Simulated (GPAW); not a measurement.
# zigzag Fe chain, bond 2.782 A: cost and accuracy of all numerical settings together

Aim: see how far moments and order energies of zigzag Fe chain, bond 2.782 A move with all numerical settings together, and what each rung costs.

Main program and level: GPAW 26.7.0; PBE; plane waves with GPAW's PAW setups, scalar-relativistic.

Report form: the programs' logs are mostly left out.

**1. Starting point**

The cell holds 2 atoms: 2 Fe. Cell: a = 12.000 Å, b = 12.000 Å, c = 3.338 Å, α = 90.0°, β = 90.0°, γ = 90.0°. model lattice. Vacuum lies along a and b. The structure's axis is c.

**2. Rung 1 (280 eV, mesh 1×1×4), start ferro ++**

Several settings change at once from rung to rung, from a quick look to a careful run; the headings and inputs name them.

order1.py reads:

```python
import json
import numpy as np
from ase import Atoms
from ase.parallel import paropen, parprint
from gpaw import GPAW

atoms = Atoms(['Fe', 'Fe'],
    cell=[[12.0, 0.0, 0.0],
         [0.0, 12.0, 0.0],
         [0.0, 0.0, 3.3384]],
    scaled_positions=[[0.40726667, 0.5, 0.0],
         [0.59273333, 0.5, 0.5]],
    pbc=True,
    magmoms=[2.8, 2.8])
atoms.calc = GPAW(mode={'name': 'pw', 'ecut': 280},
    xc='PBE',
    kpts={'size': (1, 1, 4), 'gamma': True},
    occupations={'name': 'fermi-dirac', 'width': 0.2},
    convergence={'density': 1e-05, 'energy': 1e-05},
    maxiter=200,
    symmetry={'tolerance': 1e-4},
    txt='order1.txt')
e = atoms.get_potential_energy(force_consistent=True)
res = {'free_energy': e, 'energy_sigma0': atoms.get_potential_energy(), 'fermi_energy': atoms.calc.get_fermi_level()}
res['moments'] = atoms.get_magnetic_moments().tolist()
res['total'] = atoms.get_magnetic_moment()
parprint('site moments (muB):', np.round(res['moments'], 3))
parprint(f"total moment: {res['total']:.3f} muB")
parprint(f'free energy: {e:.6f} eV')
atoms.calc.write('order1.gpw')
with paropen('results.json', 'w') as f:
    json.dump(res, f)
```

On the command line:

```console
OMP_NUM_THREADS=1 python3 order1.py > order1.log
```

Elapsed: 13 s, on 1 MPI rank of Intel Xeon 6975P-C (Granite Rapids), shared host; peak memory 0.22 GiB.

This step gave:

- magnetization: 7.061 μB
- final state: ferromagnetic
- largest moment: 3.148 μB

After 23 cycles the largest moment stands at 3.15 μB.

**3. Rung 1 (280 eV, mesh 1×1×2), start antiferro q=(0,0,1/2) +-+-**

The second start gives the energy difference between the two end states, the quantity that is followed up the ladder. Its q is in fractions of the reciprocal vectors of the first run's cell.

order2.py reads:

```python
import json
import numpy as np
from ase import Atoms
from ase.parallel import paropen, parprint
from gpaw import GPAW

atoms = Atoms(['Fe', 'Fe', 'Fe', 'Fe'],
    cell=[[12.0, 0.0, 0.0],
         [0.0, 12.0, 0.0],
         [0.0, 0.0, 6.6768]],
    scaled_positions=[[0.40726667, 0.5, 0.0],
         [0.40726667, 0.5, 0.5],
         [0.59273333, 0.5, 0.25],
         [0.59273333, 0.5, 0.75]],
    pbc=True,
    magmoms=[2.8, -2.8, 2.8, -2.8])
atoms.calc = GPAW(mode={'name': 'pw', 'ecut': 280},
    xc='PBE',
    kpts={'size': (1, 1, 2), 'gamma': True},
    occupations={'name': 'fermi-dirac', 'width': 0.2},
    convergence={'density': 1e-05, 'energy': 1e-05},
    maxiter=200,
    symmetry={'tolerance': 1e-4},
    txt='order2.txt')
e = atoms.get_potential_energy(force_consistent=True)
res = {'free_energy': e, 'energy_sigma0': atoms.get_potential_energy(), 'fermi_energy': atoms.calc.get_fermi_level()}
res['moments'] = atoms.get_magnetic_moments().tolist()
res['total'] = atoms.get_magnetic_moment()
parprint('site moments (muB):', np.round(res['moments'], 3))
parprint(f"total moment: {res['total']:.3f} muB")
parprint(f'free energy: {e:.6f} eV')
atoms.calc.write('order2.gpw')
with paropen('results.json', 'w') as f:
    json.dump(res, f)
```

On the command line:

```console
OMP_NUM_THREADS=1 python3 order2.py > order2.log
```

Wall time 50 s (1 MPI rank); peak memory 0.32 GiB.

Spin moment in the augmentation sphere by atom:

```tsv
atom	spin moment in the augmentation sphere (μB)
Fe1	3.11
Fe2	-3.11
Fe3	3.11
Fe4	-3.11
```

Read from the output:

```
magnetization : 0 μB
final state   : antiferromagnetic
```

This start lies +94.6 meV a seeded atom from the first; its largest moment is 3.11 μB.

**4. Rung 2 (380 eV, mesh 1×1×6), start ferro ++**

order1.py is the script of step 2 with these lines changed:

```diff
@@ -14,6 +14,6 @@
     magmoms=[2.8, 2.8])
-atoms.calc = GPAW(mode={'name': 'pw', 'ecut': 280},
+atoms.calc = GPAW(mode={'name': 'pw', 'ecut': 380},
     xc='PBE',
-    kpts={'size': (1, 1, 4), 'gamma': True},
-    occupations={'name': 'fermi-dirac', 'width': 0.2},
+    kpts={'size': (1, 1, 6), 'gamma': True},
+    occupations={'name': 'fermi-dirac', 'width': 0.15},
     convergence={'density': 1e-05, 'energy': 1e-05},
```

On the command line:

```console
OMP_NUM_THREADS=1 python3 order1.py > order1.log
```

Wall time 26 s (1 MPI rank); peak memory 0.27 GiB.

Read from the output:

| Item | Value |
| --- | --- |
| magnetization | 6.897 μB |
| final state | ferromagnetic |
| largest moment | 3.125 μB |

The largest moment moves by -0.02 μB from rung 1, at 2.1 times its CPU time.

**5. Rung 2 (380 eV, mesh 1×1×3), start antiferro q=(0,0,1/2) +-+-**

order2.py is the script of step 3 with these lines changed:

```diff
@@ -16,6 +16,6 @@
     magmoms=[2.8, -2.8, 2.8, -2.8])
-atoms.calc = GPAW(mode={'name': 'pw', 'ecut': 280},
+atoms.calc = GPAW(mode={'name': 'pw', 'ecut': 380},
     xc='PBE',
-    kpts={'size': (1, 1, 2), 'gamma': True},
-    occupations={'name': 'fermi-dirac', 'width': 0.2},
+    kpts={'size': (1, 1, 3), 'gamma': True},
+    occupations={'name': 'fermi-dirac', 'width': 0.15},
     convergence={'density': 1e-05, 'energy': 1e-05},
```

On the command line:

```console
OMP_NUM_THREADS=1 python3 order2.py > order2.log
```

It took 100 s on 1 MPI rank; peak memory 0.43 GiB.

Read from the output:

```yaml
magnetization: 0 μB
final_state: antiferromagnetic
largest_moment: 3.115 μB
```

This start lies +131.0 meV a seeded atom from the first, a change of +36.4 meV since rung 1; its largest moment is 3.11 μB.

**6. Rung 3 (500 eV, mesh 1×1×8), start ferro ++**

order1.py is the script of step 4 with these lines changed:

```diff
@@ -14,6 +14,6 @@
     magmoms=[2.8, 2.8])
-atoms.calc = GPAW(mode={'name': 'pw', 'ecut': 380},
+atoms.calc = GPAW(mode={'name': 'pw', 'ecut': 500},
     xc='PBE',
-    kpts={'size': (1, 1, 6), 'gamma': True},
-    occupations={'name': 'fermi-dirac', 'width': 0.15},
+    kpts={'size': (1, 1, 8), 'gamma': True},
+    occupations={'name': 'fermi-dirac', 'width': 0.1},
     convergence={'density': 1e-05, 'energy': 1e-05},
```

On the command line:

```console
OMP_NUM_THREADS=1 python3 order1.py > order1.log
```

Wall time 45 s (1 MPI rank); peak memory 0.36 GiB.

Numbers from this step:

```
magnetization  : 7.060 μB
final state    : ferromagnetic
largest moment : 3.169 μB
```

The largest moment moves by +0.04 μB from rung 2, at 1.7 times its CPU time.

**7. Rung 3 (500 eV, mesh 1×1×4), start antiferro q=(0,0,1/2) +-+-**

order2.py is the script of step 5 with these lines changed:

```diff
@@ -16,6 +16,6 @@
     magmoms=[2.8, -2.8, 2.8, -2.8])
-atoms.calc = GPAW(mode={'name': 'pw', 'ecut': 380},
+atoms.calc = GPAW(mode={'name': 'pw', 'ecut': 500},
     xc='PBE',
-    kpts={'size': (1, 1, 3), 'gamma': True},
-    occupations={'name': 'fermi-dirac', 'width': 0.15},
+    kpts={'size': (1, 1, 4), 'gamma': True},
+    occupations={'name': 'fermi-dirac', 'width': 0.1},
     convergence={'density': 1e-05, 'energy': 1e-05},
```

On the command line:

```console
OMP_NUM_THREADS=1 python3 order2.py > order2.log
```

The job ended after 4.4 min (1 MPI rank; peak memory 0.6 GiB).

Numbers from this step:

| Item | Value |
| --- | --- |
| magnetization | 0 μB |
| final state | antiferromagnetic |
| largest moment | 3.109 μB |

This start lies +159.4 meV a seeded atom from the first, a change of +28.4 meV since rung 2; its largest moment is 3.11 μB.

**8. Rung 4 (700 eV, mesh 1×1×10), start ferro ++**

order1.py is the script of step 6 with these lines changed:

```diff
@@ -14,6 +14,6 @@
     magmoms=[2.8, 2.8])
-atoms.calc = GPAW(mode={'name': 'pw', 'ecut': 500},
+atoms.calc = GPAW(mode={'name': 'pw', 'ecut': 700},
     xc='PBE',
-    kpts={'size': (1, 1, 8), 'gamma': True},
-    occupations={'name': 'fermi-dirac', 'width': 0.1},
+    kpts={'size': (1, 1, 10), 'gamma': True},
+    occupations={'name': 'fermi-dirac', 'width': 0.05},
     convergence={'density': 1e-05, 'energy': 1e-05},
```

On the command line:

```console
OMP_NUM_THREADS=1 python3 order1.py > order1.log
```

Elapsed: 92 s, on 1 MPI rank; peak memory 0.54 GiB.

Numbers from this step:

| Property | Result |
| --- | --- |
| magnetization | 6.960 μB |
| final state | ferromagnetic |
| largest moment | 3.151 μB |

The largest moment moves by -0.02 μB from rung 3, at 2.0 times its CPU time.

**9. Rung 4 (700 eV, mesh 1×1×5), start antiferro q=(0,0,1/2) +-+-**

order2.py is the script of step 7 with these lines changed:

```diff
@@ -16,6 +16,6 @@
     magmoms=[2.8, -2.8, 2.8, -2.8])
-atoms.calc = GPAW(mode={'name': 'pw', 'ecut': 500},
+atoms.calc = GPAW(mode={'name': 'pw', 'ecut': 700},
     xc='PBE',
-    kpts={'size': (1, 1, 4), 'gamma': True},
-    occupations={'name': 'fermi-dirac', 'width': 0.1},
+    kpts={'size': (1, 1, 5), 'gamma': True},
+    occupations={'name': 'fermi-dirac', 'width': 0.05},
     convergence={'density': 1e-05, 'energy': 1e-05},
```

On the command line:

```console
OMP_NUM_THREADS=1 python3 order2.py > order2.log
```

Elapsed: 7.4 min, on 1 MPI rank; peak memory 0.94 GiB.

Numbers from this step:

* magnetization: 0 μB
* final state: antiferromagnetic
* largest moment: 3.101 μB

This start lies +152.7 meV a seeded atom from the first, a change of -6.7 meV since rung 3; its largest moment is 3.10 μB.

**10. Side by side**

Ladder, by row:

```tsv
rung	cutoff (eV)	mesh	smearing (eV)	state from the first start	state from the second start	second less first (meV a seeded atom)	moment, first (μB)	moment, second (μB)	CPU time (s)
1	280	1x1x4	0.2	ferromagnetic	antiferromagnetic	94.55	3.148	3.107	62.16
2	380	1x1x6	0.15	ferromagnetic	antiferromagnetic	131	3.125	3.115	126.1
3	500	1x1x8	0.1	ferromagnetic	antiferromagnetic	159.4	3.169	3.109	310.5
4	700	1x1x10	0.05	ferromagnetic	antiferromagnetic	152.7	3.151	3.101	536.6
```

**11. Results**

* range of the moment in the table, first start: 3.13 to 3.17 μB
* range of CPU time: 62 s to 8.9 min
* range of the energy difference: 94.6 to 159 meV a seeded atom
* first rung from which all stay within 7.6 meV of the last: 3

In words: From rung 3 on the result stays within 6.7 meV of the last rung, inside the margin of 7.6 meV set for it, at 58 % of the last rung's cost. The first start ends lower on every rung of the table; whether functional and cell give the true order is another question.

[Logs and program files are shortened in this print: banners, set-up blocks, solver, clock and traceback lines can be left out without a mark of their own.]

[Logs are printed without paths, hosts, clocks, repeated set-up lines and the standing remarks that a program may print on its own settings, such as how far it seeks lower states.]

[Hosts, paths, dates, database ids (printed as entryN), source tags and the programs' standing remarks are cut or masked in the printed files.]

[Where a cell is said to come from a database of computed structures, the database is the Materials Project.]
